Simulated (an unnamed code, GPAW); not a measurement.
# Ballistic transport through ethene-1,2-dithiol between two Cu chains, from relaxation to T(E), part 4 of 4

How well does ethene-1,2-dithiol between two Cu chains conduct once its atoms have relaxed, and how much do cheaper levels lose?

GPAW 26.7.0 and the unnamed code; unnamed-code plane waves; relaxation of the junction with the lead ends held; PAW set soft_1 (the session's first sound run).

So far, transmission at the Fermi level (one spin): step 3 (plane waves, PBE) 0.486; step 5 (single-zeta polarised basis, PBE, GPAW) 0.759; step 6 (GPAW, sz: basis = "sz(dzp)", PBE, GPAW) 0.897; step 7 (revPBE in the dzp basis: xc = "revPBE") 0.558; step 8 (without the relaxation: geometry = "as built", PBE, GPAW) 0.00134.

### Step 10. Comparison (continued)

Transmission, zone mean, sum over the listed spins against energy, zero at the Fermi level:

```csv
energy (eV),pw-pbe,dzp,szp,sz,dzp-revPBE,asbuilt
-2.000,0.878,0.858,0.996,0.732,0.832,0.156
-1.950,0.994,0.996,0.890,0.635,0.994,0.137
-1.925,0.999,0.978,0.817,0.608,0.986,0.126
-1.800,0.937,0.837,0.679,0.885,0.856,0.0436
-1.725,0.517,0.389,0.970,0.548,0.562,0.487
-1.675,1.04,0.569,0.375,0.480,0.521,0.995
-1.600,0.794,0.659,0.568,0.602,0.678,1.11
-1.475,0.842,0.433,0.591,1.14,0.436,0.987
-1.450,1.04,0.647,0.471,0.390,0.646,1.03
-1.400,0.672,0.839,0.680,0.0830,0.886,1.24
-1.375,0.794,0.984,0.979,1.04,0.990,1.43
-1.350,0.998,0.561,0.430,0.889,0.398,1.67
-1.325,0.372,0.992,0.823,1.00,1.01,1.83
-1.200,0.118,0.513,0.331,0.701,0.443,0.233
-1.000,0.252,0.120,0.137,0.0972,0.128,0.115
-0.800,0.230,0.179,0.184,0.109,0.191,0.101
-0.600,0.128,0.0592,0.108,0.149,0.0556,0.123
-0.400,0.0262,0.0233,0.0317,0.0260,0.0233,0.108
-0.200,0.0360,0.0523,0.0699,0.0368,0.0545,0.109
0.000,0.486,0.492,0.759,0.897,0.558,0.00134
0.025,0.962,0.982,0.857,0.300,0.990,7.9e-4
0.200,0.0326,0.0235,0.0179,0.00975,0.0228,1.8e-4
0.400,0.00815,0.00576,0.00454,0.00312,0.00562,0.00186
0.600,0.00432,0.00307,0.00245,0.00200,0.00296,0.00410
0.800,0.00320,0.00233,0.00187,0.00175,0.00222,0.00651
1.000,0.00291,0.00218,0.00177,0.00183,0.00205,0.00900
1.200,0.00305,0.00238,0.00194,0.00212,0.00221,0.0116
1.400,0.00354,0.00291,0.00235,0.00264,0.00267,0.0144
1.600,0.00440,0.00388,0.00307,0.00347,0.00354,0.0172
1.800,0.00569,0.00553,0.00424,0.00476,0.00501,0.0201
2.000,0.00751,0.00829,0.00609,0.00679,0.00748,0.0229
```

### Step 11. Broadening 0.01

The broadening keeps the Green's functions finite; too large a value absorbs electrons where channels are open and leaks them where none are.

This step: GPAW LCAO, PAW setups; Landauer transmission from Green's functions with principal layers (ASE), zero bias (GPAW 26.7.0).

File run.py:

```python
import json
import numpy as np
from ase import Atoms
from ase.transport.calculators import TransportCalculator
from gpaw import GPAW, FermiDirac
from gpaw.lcao.tools import get_lcao_hamiltonian
from scipy.linalg import eigh

# The junction with lead layers at both ends, along the third cell vector
device = Atoms(
    ['Cu', 'Cu', 'Cu', 'Cu', 'Cu', 'Cu', 'S', 'H', 'C', 'C', 'H', 'S', 'Cu', 'Cu', 'Cu', 'Cu', 'Cu', 'Cu'],
    positions=[
        [4.70177, 4.50000, 1.15000],
        [4.70177, 4.50000, 3.45000],
        [4.70177, 4.50000, 5.75000],
        [4.70177, 4.50000, 8.05000],
        [5.03476, 3.62694, 10.24896],
        [4.50018, 4.37680, 12.43268],
        [3.38565, 4.46689, 14.27179],
        [6.15088, 4.46085, 15.48091],
        [4.05342, 4.43291, 15.84946],
        [5.37474, 4.46358, 16.25317],
        [3.27798, 4.39869, 16.62184],
        [6.04024, 4.53275, 17.83063],
        [4.93273, 4.39088, 19.67122],
        [4.46880, 3.59959, 21.85735],
        [4.70177, 4.50000, 24.06178],
        [4.70177, 4.50000, 26.36178],
        [4.70177, 4.50000, 28.66178],
        [4.70177, 4.50000, 30.96178]],
    cell=[[9.40353, 0.0, 0.0], [0.0, 9.0, 0.0], [0.0, 0.0, 32.11178]],
    pbc=True)

# One principal layer of the lead: the first 3 atoms of the device
lead = Atoms(
    ['Cu', 'Cu', 'Cu'],
    positions=[
        [4.70177, 4.50000, 1.15000],
        [4.70177, 4.50000, 3.45000],
        [4.70177, 4.50000, 5.75000]],
    cell=[[9.40353, 0.0, 0.0], [0.0, 9.0, 0.0], [0.0, 0.0, 6.9]],
    pbc=True)

settings = dict(mode='lcao', basis='dzp', xc='PBE', h=0.2,
                occupations=FermiDirac(0.1), maxiter=250,
                mixer=dict(beta=0.1, nmaxold=8, weight=100.0),
                convergence=dict(density=0.0001))
energies = np.arange(-2, 2 + 1e-9, 0.025)
eta = 0.01
n1, n2 = 1, 1
# k and -k transmit alike, so half of the mesh across the current serves
mesh = [(i, j) for i in range(n1) for j in range(n2) if (i, j) <= (-i % n1, -j % n2)]
weights = np.array([1 if (i, j) == (-i % n1, -j % n2) else 2 for i, j in mesh]) / (n1 * n2)

# [... helper functions left out ...]
fermi_lead = ground_state(lead, (1, 1, 16), 'lead.txt')
fermi_device = ground_state(device, (1, 1, 3), 'device.txt')
# [... loop over the mesh left out, but for ...]
        # Shift the lead onto the potential of the device's first layer
        shift = ((H[:, 0, 0] - H0[:, 0, 0]) / S0[0, 0]).real.mean()
# [...]
kT = 8.617333e-5 * 300
bias = [0.1, 0.2, 0.5, 1.0, 1.5, 2.0]
# [... integrals and printing left out ...]
```

Run with:

```
OMP_NUM_THREADS=1 OPENBLAS_NUM_THREADS=1 python run.py
```

Log:

```text
basis functions: device 242, principal layer 45
Fermi level: lead -3.7165 eV, device -3.5378 eV; lead shifted by -0.0214 eV
largest coupling past the next layer 4.59e-05 eV, largest misfit of the first layer 0.057 eV
  E-E_F (eV)   T (one spin)  [channel counts left out]
    -2.000    6.0832e-01
    -1.975    6.8860e-01
    -1.950    7.2408e-01
    -1.925    7.2477e-01
    -1.900    7.0703e-01
    -1.875    6.8374e-01
    -1.850    6.6213e-01
    -1.825    6.4508e-01
    -1.800    6.3217e-01
    -1.775    6.1730e-01
    -1.750    5.6227e-01
    -1.725    2.6232e-01
    -1.700    2.8252e-01
    -1.675    3.2529e-01
    -1.650    4.7771e-01
    -1.625    4.7432e-01
[...]
1.825    5.4024e-03
     1.850    5.6721e-03
     1.875    5.9594e-03
     1.900    6.2655e-03
     1.925    6.5915e-03
     1.950    6.9386e-03
     1.975    7.3080e-03
     2.000    7.7012e-03
conductance at 300 K: 0.25291 G0 a cell; thermopower -42.29 uV/K
current from the zero-bias T(E) at 0.1 V: 1.8102 uA
current from the zero-bias T(E) at 0.2 V: 2.9595 uA
current from the zero-bias T(E) at 0.5 V: 4.019 uA
current from the zero-bias T(E) at 1.0 V: 4.5612 uA
current from the zero-bias T(E) at 1.5 V: 5.5658 uA
current from the zero-bias T(E) at 2.0 V: 7.8448 uA
```

The run finished with changed settings (eta = 0.01); it serves as a test.

The two runs compared:

```csv
quantity,this run,sound run,difference
conductance (G₀),0.25291,0.42304,-0.170
transmission at the Fermi level (one spin),0.31013,0.49168,-0.182
```

One result that differs is the conductance, 0.253 G₀ against 0.423 G₀.

### Step 12. What came out

| Property | Result |
| --- | --- |
| conductance | 0.423 G₀ |
| transmission at the Fermi level, mean of the spins | 0.492 |

In the dzp basis the junction conducts 0.423 G₀ at 300 K, with T = 0.492 a spin at the Fermi level; the sz basis reaches that conductance within 10 %. Relaxation moved atoms by up to 0.94 Å and took the conductance from 0.00213 to 0.423 G₀, as a ratio a larger change than the step from dzp to the minimal basis. The conductance differs from T at the Fermi level because it averages T(E) over the thermal window, about 0.09 eV wide, in which T changes. Plane waves (PBE) give T = 0.486 there. At the Fermi level one eigenchannel carries the current (0.49). Measured against the first run (pw-pbe), the nearest curve is that of dzp-revPBE (r.m.s. 0.14) and the farthest that of asbuilt (0.35). Wall time: 153 s (pw-pbe), on a shared host; the plane-wave run used 4 threads. The leads kept an estimated spacing and the cell its length, so the junction may be under some tension or compression. Semilocal functionals put molecular levels too near the Fermi level, so such conductances usually come out too high, and chain electrodes have a sharper density of states than real ones. Energies count from the junction cell's Fermi level; in the run with T = 0.492 there, the aligned lead's own level lies at -0.021 eV, where T interpolates to 0.243; the finite cell leaves the answer open by at least that much. An evenly spaced straight chain is an idealisation: free chains tend to dimerise, zigzag or, where a band edge lies near the Fermi level, turn magnetic. The currents use the zero-bias T(E) throughout, which holds only while the bias is small against the distance to the nearest feature. Within about eight thermal energies of the Fermi level ln T(E) bends sharply from one computed energy to the next, or the lead's channel count changes, so the thermal averages, above all the thermopower, rest on an interpolation that may be rough.

[Logs are printed without paths, hosts, clocks, repeated set-up lines and the standing remarks that a program may print on its own settings, such as how far it seeks lower states.]

[Hosts, paths, dates, database ids (printed as entryN), source tags and the programs' standing remarks are cut or masked in the printed files.]
